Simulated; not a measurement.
## The WSi2N4 monolayer between two gates

How does the WSi2N4 monolayer take up charge from its gate?

Calculated with an electronic-structure code; plane-wave DFT, PBE-D3(BJ), built-in PAW.

### Step 1. The structure

The cell holds 7 atoms: 4 N, 2 Si and 1 W. Cell: a = 2.920 Å, b = 2.920 Å, c = 45.201 Å, α = 90.0°, β = 90.0°, γ = 120.0°. Vacuum lies along c.

Structure file:

```xyz
7
Lattice="2.9200 0.0000 0.0000 -1.4600 2.5288 0.0000 0.0000 0.0000 45.2010" Properties=species:S:1:pos:R:3
N     0.0000    0.0000   19.0500
Si    0.0000    1.6859   19.5194
N     0.0000    1.6859   21.2694
W     0.0000    0.0000   22.6005
N     0.0000    1.6859   23.9316
Si    0.0000    1.6859   25.6816
N     0.0000    0.0000   26.1510
```

### Step 2. Relaxing the slab

The starting cell is a guess, so the in-plane lattice and the atoms are relaxed first, with the slab cut off from its images along the normal.

Input file input.yaml:

```yaml
crystal:
  lattice:
    - [2.92, 0.0, 0.0]
    - [-1.46, 2.5287941791, 0.0]
    - [0.0, 0.0, 45.2010220828]
  atoms:
    - { symbol: "N", position: [0.0, 0.0, 0.421450647] }
    - { symbol: Si, position: [0.3333333333, 0.6666666667, 0.4318360821] }
    - { symbol: "N", position: [0.3333333333, 0.6666666667, 0.4705520207] }
    - { symbol: W, position: [0.0, 0.0, 0.5] }
    - { symbol: "N", position: [0.3333333333, 0.6666666667, 0.5294479793] }
    - { symbol: Si, position: [0.3333333333, 0.6666666667, 0.5681639179] }
    - { symbol: "N", position: [0.0, 0.0, 0.578549353] }
  periodic: [true, true, false]
kpoints:
  mp_grid: { grid: [12, 12, 1] }
hamiltonian:
  xc: pbe
  dispersion: d3bj
scf:
  occupations: { method: fermi_dirac, width: 0.05 }
  convergence: { dr2_threshold: 1.0e-09 }
relax:
  f_tol: 0.004
  max_steps: 90
  cell: {}
output:
  write_potential: true
  write_density: true
  volumetric_format: npy
```

On the command line:

```
$ dft run input.yaml --threads 4 --pin off --max-ram 16384MiB --backend cpu --events-out ev --progress --plain --runs-dir out
```

Numbers of over 12 decimals in the logs are rounded to 6 here.

The program printed:

```text
Warning: relax.cell: scf.convergence.dr2_threshold = 1e-9 eV is looser than the 2.39361283304e-10 eV advised for a relaxation that steers and ends on the stress (1e-10 eV for each atom of the cell: 7, times the square of relax.cell.stress_2d_tol = 0.05 N/m over 17.1 Å (the atoms' height at the walk's start and 5 Å past either face), 2.924e-2 GPa, over a crystal's default 0.05). What an SCF threshold leaves in a stress goes as its square root, and in the free energy as the threshold itself, and one threshold admits the most on a small cell: [figures from the program's tests cut] Set scf.convergence.dr2_threshold to 2.39361283304e-10 eV or tighter. [rest of the remark cut]
Engine: dft, x86_64-unknown-linux-gnu
Pseudopotentials: kind: paw
Pseudopotential: N, paw, valence charge 5, recommended cutoff 420 eV (normal), N.paw
Pseudopotential: Si, paw, valence charge 4, recommended cutoff 420 eV (normal), Si.paw
Pseudopotential: W, paw, valence charge 14, recommended cutoff 420 eV (normal), W.paw
Functional definition: PBE
  parameter kappa = 0.804
  parameter beta = 0.066725
  exchange = pbe_x(kappa = kappa, mu = beta*pi^2/3)
  correlation = pbe_c(beta = beta)
Crystal: 7 atoms, lattice volume = 333.768 Å³
Basis set: ecut = 420 eV, 6463 PW (Γ), exchange–correlation on 40×40×640 points (8 copies of the dense FFT grid, shifted against one another)
Bands: 28, of which v1, the nominal top of the filled ones, is band 21 counted from 1 (20 counted from 0)
Symmetry: 12 space group operations
Space group: P-6m2 (ITA 187), of the structure as read, at distance tolerance 6.9e-5 Å
k-points: 19 of 144 (time reversal used)
Non-local potential: N, projectors of the file, l = 0: 2, l = 1: 2, l = 2: 1
Non-local potential: Si, projectors of the file, l = 0: 2, l = 1: 2, l = 2: 2
Non-local potential: W, projectors of the file, l = 0: 3, l = 1: 2, l = 2: 2, l = 3: 1
PAW form: soft (Blöchl's): semilocal exchange-correlation on the pseudo side does not see the compensation charge
PAW one-centre angular grid: N, 110 points (default); XC on 64 Gauss nodes
PAW one-centre angular grid: Si, 110 points (default); XC on 64 Gauss nodes
PAW one-centre angular grid: W, 590 points (default); XC on 64 Gauss nodes
Initial density: superposition of atomic densities (neutral atoms: chi_scale 0, normalization atom), corrected by the library's trained network
Initial wavefunctions: pseudopotential atomic-orbital guess
Functional: x = pbe(κ = 0.804, μ = 0.219515), c = pbe(β = 0.066725)
SCF iter   1: F=—  HF=-13200.373718 eV  |F-HF|=—  |Δ(HF+E_count)|=         —  Δρ=2.73e-3  dr2=9.49e-3  ethr=1.77e-3  ⟨swp⟩=15.7  Hψ=4987  notcnv=0  defer=1
preconditioner: auto → Resta (q_TF=auto, 1.931 Å⁻¹)  ε∞=2.0  [insulator: Δε(μ)=2.547 eV  Ē_g=11.936 eV  σ=0.050 eV  W_gap=1.00  n_scr=26 (ndim 8)  ℏωp=11.9 eV  f_vac=0.764  D(μ)=0.00/eV (n_scr^D=0)  ε∞_Penn≈2.0  vacuum switching on, ρ_ref=1.0e-2 e/Å³]
SCF iter   2: F=—  HF=-13200.377882 eV  |F-HF|=—  |Δ(HF+E_count)|=   4.16e-3  Δρ=1.38e-3  dr2=2.47e-3  ethr=2.26e-5  ⟨swp⟩=3.9  Hψ=1658  notcnv=0  defer=28
SCF iter   3: F=—  HF=-13200.380845 eV  |F-HF|=—  |Δ(HF+E_count)|=   2.96e-3  Δρ=5.51e-4  dr2=2.65e-3  ethr=5.87e-6  ⟨swp⟩=3.7  Hψ=1316  notcnv=0  defer=28
SCF iter   4: F=—  HF=-13200.380453 eV  |F-HF|=—  |Δ(HF+E_count)|=   3.92e-4  Δρ=1.28e-4  dr2=5.95e-5  ethr=5.87e-6  ⟨swp⟩=2.9  Hψ=817  notcnv=0  defer=28
SCF iter   5: F=—  HF=-13200.380369 eV  |F-HF|=—  |Δ(HF+E_count)|=   8.34e-5  Δρ=5.28e-5  dr2=8.75e-6  ethr=1.42e-7  ⟨swp⟩=3.7  Hψ=1293  notcnv=0  defer=28
SCF iter   6: F=—  HF=-13200.380367 eV  |F-HF|=—  |Δ(HF+E_count)|=   1.94e-6  Δρ=1.98e-5  dr2=1.57e-6  ethr=2.08e-8  ⟨swp⟩=3.3  Hψ=1165  notcnv=0  defer=28
SCF iter   7: F=—  HF=-13200.380427 eV  |F-HF|=—  |Δ(HF+E_count)|=   6.00e-5  Δρ=5.50e-6  dr2=6.75e-8  ethr=3.74e-9  ⟨swp⟩=3.3  Hψ=1099  notcnv=0  defer=28
SCF iter   8: F=—  HF=-13200.380428 eV  |F-HF|=—  |Δ(HF+E_count)|=   1.18e-7  Δρ=2.07e-6  dr2=8.38e-9  ethr=1.61e-10  ⟨swp⟩=3.4  Hψ=1220  notcnv=0  defer=28
SCF iter   9: F=-13200.380428 eV  HF=-13200.380428 eV  |F-HF|=5.51e-10  |Δ(HF+E_count)|=   2.75e-8  Δρ=5.09e-7  dr2=7.22e-10  ethr=2.38e-12  ⟨swp⟩=12.1  Hψ=5512  notcnv=0
SCF 1 converged in 9 iterations: F = -13200.380428 eV  dr2 = 7.22e-10
  greatest PAW one-centre occupation: 1.000 electrons in one spin orbital (limit 2), on the W atom at site 3 (counted from 0), in its partial waves of l = 0
relax step   1: F+E_penalty+E_count = -13200.38042758 eV  Δ(F+E_penalty+E_count) = +0.000e0 eV  max|allowed force component| = 1.852e0 eV/Å  Δτ_max = 0.0000 Å  P = -8.818 N/m  Ω = 333.768 Å³  fix = [c, alpha, beta]  reactions: c -0.000 N/m  (9 SCF iters, accepted)
Crystal: 7 atoms, lattice volume = 329.056 Å³
Basis set: ecut = 420 eV, 6391 PW (Γ), exchange–correlation on 40×40×640 points (8 copies of the dense FFT grid, shifted against one another)
Initial density: handed on by an earlier stage of this run
Initial wavefunctions: those handed on with the density
iter 1 solved again at ethr=6.56e-4 eV; its pass at ethr=3.10e-3 eV (dr2=2.75e-1 eV) is discarded
SCF iter   1: F=—  HF=-13200.624512 eV  |F-HF|=—  |Δ(HF+E_count)|=         —  Δρ=9.71e-3  dr2=2.80e-1  ethr=6.56e-4  ⟨swp⟩=2.6  Hψ=5159  notcnv=0
preconditioner: auto → Resta (q_TF=auto, 1.936 Å⁻¹)  ε∞=1.9  [insulator: Δε(μ)=1.970 eV  Ē_g=12.406 eV  σ=0.050 eV  W_gap=1.00  n_scr=26 (ndim 8)  ℏωp=11.9 eV  f_vac=0.771  D(μ)=0.00/eV (n_scr^D=0)  ε∞_Penn≈1.9  vacuum switching on, ρ_ref=1.1e-2 e/Å³]
SCF iter   2: F=—  HF=-13200.559208 eV  |F-HF|=—  |Δ(HF+E_count)|=   6.53e-2  Δρ=3.79e-3  dr2=3.99e-2  ethr=6.56e-4  ⟨swp⟩=3.9  Hψ=1079  notcnv=0  defer=1
SCF iter   3: F=—  HF=-13200.553296 eV  |F-HF|=—  |Δ(HF+E_count)|=   5.91e-3  Δρ=2.17e-3  dr2=1.04e-2  ethr=9.51e-5  ⟨swp⟩=4.7  Hψ=1399  notcnv=0  defer=26
SCF iter   4: F=—  HF=-13200.552877 eV  |F-HF|=—  |Δ(HF+E_count)|=   4.19e-4  Δρ=7.88e-4  dr2=2.36e-3  ethr=2.48e-5  ⟨swp⟩=3.2  Hψ=1149  notcnv=0  defer=26
SCF iter   5: F=—  HF=-13200.552466 eV  |F-HF|=—  |Δ(HF+E_count)|=   4.11e-4  Δρ=2.35e-4  dr2=1.21e-4  ethr=5.63e-6  ⟨swp⟩=3.2  Hψ=1112  notcnv=0  defer=26
SCF iter   6: F=—  HF=-13200.552478 eV  |F-HF|=—  |Δ(HF+E_count)|=   1.25e-5  Δρ=1.02e-4  dr2=3.80e-5  ethr=2.89e-7  ⟨swp⟩=3.5  Hψ=1230  notcnv=0  defer=26
SCF iter   7: F=—  HF=-13200.552536 eV  |F-HF|=—  |Δ(HF+E_count)|=   5.72e-5  Δρ=2.28e-5  dr2=8.27e-7  ethr=9.04e-8  ⟨swp⟩=3.2  Hψ=1029  notcnv=0  defer=26
SCF iter   8: F=—  HF=-13200.552596 eV  |F-HF|=—  |Δ(HF+E_count)|=   6.06e-5  Δρ=2.82e-6  dr2=2.30e-8  ethr=1.97e-9  ⟨swp⟩=3.8  Hψ=1310  notcnv=0  defer=26
[...]
SCF 3 converged in 9 iterations: F = -13200.594948 eV  dr2 = 2.31e-10
relax step   3: F+E_penalty+E_count = -13200.59494763 eV  Δ(F+E_penalty+E_count) = -4.235e-2 eV  max|allowed force component| = 8.864e-2 eV/Å  Δτ_max = 0.0550 Å  P = +0.170 N/m  Ω = 326.809 Å³  energy of the carried Pulay correction = +4.694e-3 eV  fix = [c, alpha, beta]  reactions: c +0.000 N/m  (9 SCF iters, accepted)
[...]
relax step   4: F+E_penalty+E_count = -13200.59537673 eV  Δ(F+E_penalty+E_count) = -4.291e-4 eV  max|allowed force component| = 2.895e-2 eV/Å  Δτ_max = 0.0033 Å  P = +0.242 N/m  Ω = 326.835 Å³  energy of the carried Pulay correction = +4.676e-3 eV  fix = [c, alpha, beta]  reactions: c +0.000 N/m  (7 SCF iters, accepted)
[...]
relax step   5: F+E_penalty+E_count = -13200.59529021 eV  Δ(F+E_penalty+E_count) = +8.652e-5 eV  max|allowed force component| = 1.886e-2 eV/Å  Δτ_max = 0.0020 Å  P = -0.101 N/m  Ω = 327.037 Å³  energy of the carried Pulay correction = +4.539e-3 eV  fix = [c, alpha, beta]  reactions: c -0.000 N/m  (7 SCF iters, accepted)
[...]
relax step   6: F+E_penalty+E_count = -13200.59534082 eV  Δ(F+E_penalty+E_count) = -5.061e-5 eV  max|allowed force component| = 3.436e-4 eV/Å  Δτ_max = 0.0008 Å  P = -0.002 N/m  Ω = 326.990 Å³  energy of the carried Pulay correction = +4.570e-3 eV  fix = [c, alpha, beta]  reactions: c -0.000 N/m  (6 SCF iters, accepted)
[...]
relax step   7: F+E_penalty+E_count = -13200.59120943 eV  Δ(F+E_penalty+E_count) = +4.131e-3 eV  max|allowed force component| = 4.152e-4 eV/Å  Δτ_max = 0.0000 Å  P = -0.114 N/m  Ω = 326.990 Å³  fix = [c, alpha, beta]  reactions: c -0.000 N/m  stress off target by 1.14e-1 N/m on what of the cell is left free  SCF on the basis re-selected at this cell (its energy is not comparable with the rows above)  (5 SCF iters)
[...]
relax step   8: F+E_penalty+E_count = -13200.59128130 eV  Δ(F+E_penalty+E_count) = -7.187e-5 eV  max|allowed force component| = 1.258e-3 eV/Å  Δτ_max = 0.0003 Å  P = -0.007 N/m  Ω = 326.896 Å³  energy of the carried Pulay correction = +6.413e-5 eV  fix = [c, alpha, beta]  reactions: c -0.000 N/m  (6 SCF iters, accepted)
iter 1 solved again at ethr=2.48e-7 eV; its pass at ethr=3.10e-3 eV (dr2=1.04e-4 eV) is discarded
SCF iter   1: F=—  HF=-13200.591226 eV  |F-HF|=—  |Δ(HF+E_count)|=         —  Δρ=2.80e-6  dr2=1.28e-8  ethr=2.48e-7  ⟨swp⟩=7.3  Hψ=8031  notcnv=0
eigensolver tolerance schedule: the retry pair's looser diagonalisation over-reported the residual by 8132.06 of it (diagonalisation noise at 1.87 of the residual, at the tolerance the schedule requests for it); recorded, not acted on — ethr = c·dr2/N_el stays at c = 1.0e-1
preconditioner: auto → Resta (q_TF=auto, 1.938 Å⁻¹)  ε∞=1.9  [insulator: Δε(μ)=2.433 eV  Ē_g=12.324 eV  σ=0.050 eV  W_gap=1.00  n_scr=26 (ndim 8)  ℏωp=12.0 eV  f_vac=0.767  D(μ)=0.00/eV (n_scr^D=0)  ε∞_Penn≈1.9  vacuum switching on, ρ_ref=1.1e-2 e/Å³]
SCF iter   2: F=—  HF=-13200.591251 eV  |F-HF|=—  |Δ(HF+E_count)|=   2.41e-5  Δρ=1.58e-6  dr2=9.43e-9  ethr=3.05e-11  ⟨swp⟩=7.4  Hψ=2556  notcnv=0
SCF iter   3: F=—  HF=-13200.591251 eV  |F-HF|=—  |Δ(HF+E_count)|=   1.28e-9  Δρ=9.27e-7  dr2=1.83e-9  ethr=2.25e-11  ⟨swp⟩=2.9  Hψ=790  notcnv=0
SCF iter   4: F=-13200.591251 eV  HF=-13200.591251 eV  |F-HF|=4.80e-10  |Δ(HF+E_count)|=  1.13e-10  Δρ=5.88e-7  dr2=6.24e-10  ethr=2.38e-12  ⟨swp⟩=22.0  Hψ=5725  notcnv=0
SCF 9 converged in 4 iterations: F = -13200.591251 eV  dr2 = 6.24e-10
relax step   9: F+E_penalty+E_count = -13200.59125059 eV  Δ(F+E_penalty+E_count) = +3.071e-5 eV  max|allowed force component| = 1.229e-3 eV/Å  Δτ_max = 0.0000 Å  P = -0.008 N/m  Ω = 326.896 Å³  fix = [c, alpha, beta]  reactions: c -0.000 N/m  stress off target by 7.98e-3 N/m on what of the cell is left free  SCF on the basis re-selected at this cell (its energy is not comparable with the rows above)  (4 SCF iters)
basis re-selected at this cell: Δ(F+E_penalty+E_count) = +3.071e-5 eV, ΔP = -0.001 N/m vs the last step (what re-selecting the basis moved, of the pressure what is left beyond the Pulay correction that the steps carried, after the strain that the cell walked since its last selection, with what the two solves' SCF thresholds leave and, on support functions, any second-order correction that the steps lacked; it is no m [...]
WARN: The output density's exchange-correlation potential varies sharply where the density is thin. Do not read a vacuum level from v_tot or v_xc, or from such a field of the output density. On a cell that repeats whose density bears no net charge and no dipole along the vacuum's axis use v_es (v_loc + v_h of the components); under efield.dipole_correction with no amplitude use v_es + v_field, which holds any externa [...]
SCF converged after 4 iterations
Free energy (F): -13200.591251 eV
Harris-Foulkes:  -13200.591251 eV  (|F-HF|=4.80e-10)
Internal energy: -13200.591251 eV  (E = F + TS)
E sigma→0 (E₀):  -13200.591251 eV
Fermi energy:    -4.145628 eV
--- Per-component energies (eV) ---
  E_band       = -861.891299
  E_kinetic    = 1076.522436
  E_local      = -192709.404029  (includes V_loc(G=0)·N_el)
  E_nonlocal   = 229.691542
  E_hartree    = 95697.422924
  E_xc         = -623.599912
  E_vxc        = -645.823567  (∫ρ·V_xc dr)
  E_paw        = -10098.288208  (= ΣΔE_a)
  E_vpaw       = -207.718950  (= ΣTr[D̂ρ^β])
  E_aug_tail   = 0.000359  (compensation charges beyond the density's cutoff)
  E_ewald      = 93228.896944
  E_disp       = -1.833307  (pairwise vdW)
  E_smearing   = -0.000000  (= −TS)
  E_closure    = 0.000000  (closes the sum)
  Σ components = -13200.591251   (vs F -13200.591251, Δ=0.00e0)
--- Forces (eV/Å), atoms counted from 1 ---
  atom   1  N     -0.00000000    -0.00000000     0.00035678
  atom   2  Si    -0.00000000     0.00000000     0.00072455
  atom   3  N      0.00000000    -0.00000000    -0.00122931
  atom   4  W      0.00000000    -0.00000000     0.00000000
  atom   5  N      0.00000000    -0.00000000     0.00122931
  atom   6  Si    -0.00000000     0.00000000    -0.00072455
  atom   7  N      0.00000000    -0.00000000    -0.00035678
  max |Σ_I F_I| component: 6.48e-16 eV/Å
--- 2D stress c σ (N/m, compression-positive) ---
       -0.007976      -0.000000       0.000000
        0.000000      -0.007976      -0.000000
        0.000000      -0.000000      -0.000000
  P = ½ c Tr σ = -0.0080 N/m
--- Band table (eV; the first three rows and the last of 19) ---
  k-point 0: bands = [... 17 lower, -7.8788, -7.8192, -7.8192, -5.3445, -2.2245, -2.2245, -1.5671 (-1.5671°), -1.5671 (-1.5671°), ... 3 higher]
  k-point 1: bands = [... 17 lower, -8.1170, -7.9690, -7.6428, -5.4295, -2.4442, -2.2255, -1.7807 (-1.7807°), -1.3561 (-1.3561°), ... 3 higher]
  k-point 2: bands = [... 17 lower, -8.3998, -8.3368, -7.7021, -5.8298, -2.5291, -2.1963, -1.8135, -0.8415 (-0.8415°), ... 3 higher]
  k-point 18: bands = [... 17 lower, -9.6160, -7.6960, -6.9509, -5.6497, -2.8756, -1.8781, -0.5577, -0.1811, ... 3 higher]
  ° read free of the cell's end (the report's vacuum.weakly_bound_levels)
--- Relaxed structure (7 steps of the walk, 7 accepted, 2 SCFs on fresh bases) ---
  F+E_penalty+E_count = -13200.59125059 eV   max|allowed force component| = 1.229e-3 eV/Å   (the final SCF, on the basis selected at the relaxed cell)
  cell:  # Å, volume = 326.8961 Å³
    - [2.889784, 0, 0]
    - [-1.444892, 2.502627, 0]
    - [0, 0, 45.2010220828]
  atoms:
    - { symbol: N, position: [1.0617738097608526e-17, -5.1268884603883563e-17, 0.421718] }
    - { symbol: Si, position: [0.333333, 0.666667, 0.433288] }
    - { symbol: N, position: [0.333333, 0.666667, 0.472041] }
    - { symbol: W, position: [1.0573552618555009e-17, -5.135725556199062e-17, 0.500000] }
    - { symbol: N, position: [0.333333, 0.666667, 0.527959] }
    - { symbol: Si, position: [0.333333, 0.666667, 0.566712] }
    - { symbol: N, position: [1.0529367139501452e-17, -5.144562652009771e-17, 0.578282] }
```

The job ended after 29 s (4 threads of AMD EPYC 9R14 (Zen 4), shared host; peak memory 0.77 GiB).

Step by step:

```
step  energy less that of the first step (eV)  largest force component (eV/Å)  volume (Å³)
   1                                   0.0000                          1.8517       333.77
   2                                  -0.1722                          0.8525       329.06
   3                                  -0.2145                          0.0886       326.81
   4                                  -0.2149                          0.0289       326.83
   5                                  -0.2149                          0.0189       327.04
   6                                  -0.2149                          0.0003       326.99
  7*                                  -0.2108                          0.0004       326.99
   8                                  -0.2109                          0.0013       326.90
  9*                                  -0.2108                          0.0012       326.90
```

Relaxation steps marked * repeat the geometry before them on a plane-wave basis chosen anew for their cell, so energy and pressure can jump there.

Forces are held to the 12 operations that the run works with; a distortion that breaks them can't arise in this run.

```
cell as run  before  after  change
      a (Å)   2.920  2.890  -1.0 %
      b (Å)   2.920  2.890  -1.0 %
```

The atoms that moved most (Å, along periodic axes as changes of fractional coordinates times the final cell, across vacuum about the mean position):

| atom | dx | dy | dz | length |
| --- | --- | --- | --- | --- |
| N5 | 0.000 | 0.000 | -0.067 | 0.067 |
| N3 | 0.000 | 0.000 | 0.067 | 0.067 |
| Si6 | 0.000 | 0.000 | -0.066 | 0.066 |
| Si2 | 0.000 | 0.000 | 0.066 | 0.066 |
| N1 | 0.000 | 0.000 | 0.012 | 0.012 |
| N7 | 0.000 | 0.000 | -0.012 | 0.012 |

Final coordinates:

```xyz
7
Lattice="2.8898 0.0000 0.0000 -1.4449 2.5026 0.0000 0.0000 0.0000 45.2010" Properties=species:S:1:pos:R:3
N     0.0000    0.0000   19.0621
Si    0.0000    1.6684   19.5851
N     0.0000    1.6684   21.3368
W     0.0000    0.0000   22.6005
N     0.0000    1.6684   23.8643
Si    0.0000    1.6684   25.6159
N     0.0000    0.0000   26.1389
```

Numbers from this step:

| Property | Result |
| --- | --- |
| gap on the k-mesh | 2.433 eV |

The lattice constant a goes from 2.920 to 2.890 Å.

(Continued in part 2 of 3.)

[Logs are printed without paths, hosts, clocks, repeated set-up lines and the standing remarks that a program may print on its own settings, such as how far it seeks lower states.]

[Hosts, paths, dates, database ids (printed as entryN), source tags and the programs' standing remarks are cut or masked in the printed files.]

[Maps of the electrostatic potential energy from the program leave out the sawtooth potential of an applied field or a dipole correction, so their vacuum need not be flat; planar profiles and work functions include it.]
